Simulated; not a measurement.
# Au(111) / 4.5 Å vacuum / Re(0001) under bias, part 2 of 2

Aim: the current through Au(111) / 4.5 Å vacuum / Re(0001) against voltage, with the density solved under bias.

unnamed code; plane-wave DFT, LDA, PAW files; density and current solved under bias between two reservoirs (Landauer), atoms on ideal sites; PAW set soft_1.

So far: The starting structure; Current against voltage.

**2. Current against voltage (continued)**

Valence density in the ca plane at fractional y = 0.667, with atoms of Au and Re within 0.2 Å of it. It is the smooth field of the valence electrons, not physical close to the nuclei.

Ten steps, logarithmic in the rise over the least value, from '0' (0 e/Å³) to '9' (13 e/Å³), each cell a mean:
```
23554323455321222210000001223222345432232223
23554323455321222210000001222222345432222223
23443222344322345421000001244433334333444333
22222111222223688742000002467753333334677533
21221111122124799852000002688863222235788742
21111111111124799852000002688863222235788742
22222111222223688742000002477753222234677633
23343222343222355421000001245433333333454333
```
Columns run along c (16.0 Å, from fractional 0.38 to 0.63 of the cell), rows up along a (2.9 Å). Atoms in or near the plane, at fractional coordinates: Au at (0.47, 0.33), Re at (0.54, 0.33), Re at (0.61, 0.33).

Electrostatic potential energy in the ca plane at fractional y = 0.667, with atoms of Au and Re within 0.2 Å of it. With pseudopotentials it is smooth inside the atoms' cores, unlike the true potential.

Ten even steps from '0' (-54 eV) to '9' (21 eV), each cell a mean:
```
98667898766899999999999999998999765789988998
98667898766899999999999999998999765789988998
98778999877899876799999999876788877888766888
99999999999998533479999998621268988887312589
99999999999997422369999998400037999985100279
99999999999997422369999998400037999985000269
99999999999998533479999998621258988987311489
98878999878999866799999999865688877888756788
```
Columns run along c (16.0 Å, from fractional 0.38 to 0.63 of the cell; values clipped at the 3rd and 97th percentile), rows up along a (2.9 Å). Atoms in or near the plane, at fractional coordinates: Au at (0.47, 0.33), Re at (0.54, 0.33), Re at (0.61, 0.33).

The biased cycles converged, and the potential of a lead differs from one period to the next by at most 90 meV, more than the few hundredths of an eV wanted.

By hand: at 1.6 V the transmission averages 0.121 per spin between −V/2 and V/2, so I ≈ G0 T V = 7.748×10⁻⁵ S × 0.121 × 1.6 V = 1.5e-5 A, against 1.5e-5 A from the program's sum.

**3. Differences of the sweep**

This step: plane-wave DFT, LDA, PAW files; density and current solved under bias between two reservoirs (Landauer), differences of the sweep; PAW set soft_1.

The dI/dV by differences by bias:

```tsv
bias (V)	dI/dV by differences (G0 a cell)
-1.200	0.115
-0.400	0.111
0.400	0.103
1.200	0.140
```

Rectification, by row:

```tsv
|V| (V)	I(+V) / |I(-V)|
0.8	0.9293
1.6	1.079
```

**4. The same junction, with changed settings**

A repeat with other settings, which the program refuses.

This step: plane-wave DFT, LDA, PAW files; density and current solved under bias between two reservoirs (Landauer), atoms on ideal sites; changed: scf.occupations.width = null, scf.occupations.method = "tetrahedron".

Contents of input.yaml:

```yaml
crystal:
  lattice:
    - [2.8837582304, 0.0, 0.0]
    - [-1.4418791152, 2.4974078859, 0.0]
    - [0.0, 0.0, 64.5194799194]
  atoms:
    - { symbol: Au, position: [0.0, 0.0, 0.1084943649] }
    - { symbol: Au, position: [0.3333333333, 0.6666666667, 0.1449884399] }
    - { symbol: Au, position: [0.6666666667, 0.3333333333, 0.1814825148] }
    - { symbol: Au, position: [0.0, 0.0, 0.2179765898] }
    - { symbol: Au, position: [0.3333333333, 0.6666666667, 0.2544706647] }
    - { symbol: Au, position: [0.6666666667, 0.3333333333, 0.2909647396] }
    - { symbol: Au, position: [0.0, 0.0, 0.3274588146] }
    - { symbol: Au, position: [0.3333333333, 0.6666666667, 0.3639528895] }
    - { symbol: Au, position: [0.6666666667, 0.3333333333, 0.4004469645] }
    - { symbol: Au, position: [0.0, 0.0, 0.4369410394] }
    - { symbol: Au, position: [0.3333333333, 0.6666666667, 0.4734351143] }
    - { symbol: Re, position: [0.3333333333, 0.6666666667, 0.5431814918] }
    - { symbol: Re, position: [0.6666666667, 0.3333333333, 0.574847323] }
    - { symbol: Re, position: [0.3333333333, 0.6666666667, 0.6065131542] }
    - { symbol: Re, position: [0.6666666667, 0.3333333333, 0.6381789854] }
    - { symbol: Re, position: [0.3333333333, 0.6666666667, 0.6698448166] }
    - { symbol: Re, position: [0.6666666667, 0.3333333333, 0.7015106478] }
    - { symbol: Re, position: [0.3333333333, 0.6666666667, 0.733176479] }
    - { symbol: Re, position: [0.6666666667, 0.3333333333, 0.7648423102] }
    - { symbol: Re, position: [0.3333333333, 0.6666666667, 0.7965081414] }
    - { symbol: Re, position: [0.6666666667, 0.3333333333, 0.8281739727] }
    - { symbol: Re, position: [0.3333333333, 0.6666666667, 0.8598398039] }
    - { symbol: Re, position: [0.6666666667, 0.3333333333, 0.8915056351] }
kpoints:
  mp_grid: { grid: [8, 8, 1] }
hamiltonian:
  xc: lda
  pseudopotentials: { kind: paw, paw: { folder: soft_1 }, xc_functional: pbe }
scf:
  occupations: { method: tetrahedron }
  max_iter: 80
output:
  current_voltage:
    leads: [[4, 5], [16, 18]]
    bias: [0.8, -0.8, 1.6, -1.6]
    kmesh: [22, 22]
    de: 0.036
    electrode_ends: [10, 11]
  write_potential: true
  write_density: true
  volumetric_format: npy
```

On the command line:

```
dft run input.yaml --threads 4 --pin off --max-ram 15360MiB --backend cpu --events-out ev --progress --plain --runs-dir out
```

Numbers of over 12 decimals in the logs are rounded to 6 here.

The log of the run:

```text
Error: output.current_voltage with scf.occupations.method: tetrahedron|tetrahedron_uncorrected — under bias the two reservoirs' levels fill the states, whatever their spin; fill the SCF by a smearing with no lock, or drop output.current_voltage
```

Run time: 0.02 s. Hardware: 4 threads of Arm Neoverse V1, shared host; peak memory 0.031 GiB.

The input was rejected at the start.

The program's message: “Error: output.current_voltage with scf.occupations.method: tetrahedron|tetrahedron_uncorrected — under bias the two reservoirs' levels fill the states, whatever their spin; fill the SCF by a smearing …”

**5. Summary of results**

```yaml
conductance_at_0_v: 7.6e13 S/m²
current_density_at_minus_1p6_v: -1.94e14 A/m²
current_density_at_minus_0p8_v: -9.55e13 A/m²
current_density_at_0p8_v: 8.87e13 A/m²
current_density_at_1p6_v: 2.09e14 A/m²
voltage_drop_at_1p6_v: 1.47 V
```

**Reading.** The junction passes 2.1e14 A/m² at 1.6 V and has a conductance of 7.6e13 S/m² at 0 V. With 0.071 G0 per surface cell the junction lies between tunnelling and contact. 92.1 % of the bias falls between the cuts in the two leads at 1.6 V, the rest at the reservoirs. From 0.8 to 1.6 V in size, I/V changes by a factor of 1.2 on the positive branch (superlinear) and 1.0 on the negative one (near linear). The conductance at 0 V is 0.69 times I/V at 0.8 V: the window of that bias is wider than the energies solved at 0 V, so the cause isn't traced. At ±1.6 V the two directions differ by 7.9 % (2.7 % on the half mesh), too little to show a rectification. The leads' potential fails to repeat by up to 90 meV, more than the few hundredths of an eV wanted. On every other k-point the current differs by up to 12 % (at -0.8 V), so the mesh isn't converged. Spin-orbit coupling is left out, which matters for Au and Re. Re(0001) is stretched by 4.5 % in plane to fit Au(111), at its own atomic volume.

[Logs are printed without paths, hosts, clocks, repeated set-up lines and the standing remarks that a program may print on its own settings, such as how far it seeks lower states.]

[Hosts, paths, dates, database ids (printed as entryN), source tags and the programs' standing remarks are cut or masked in the printed files.]
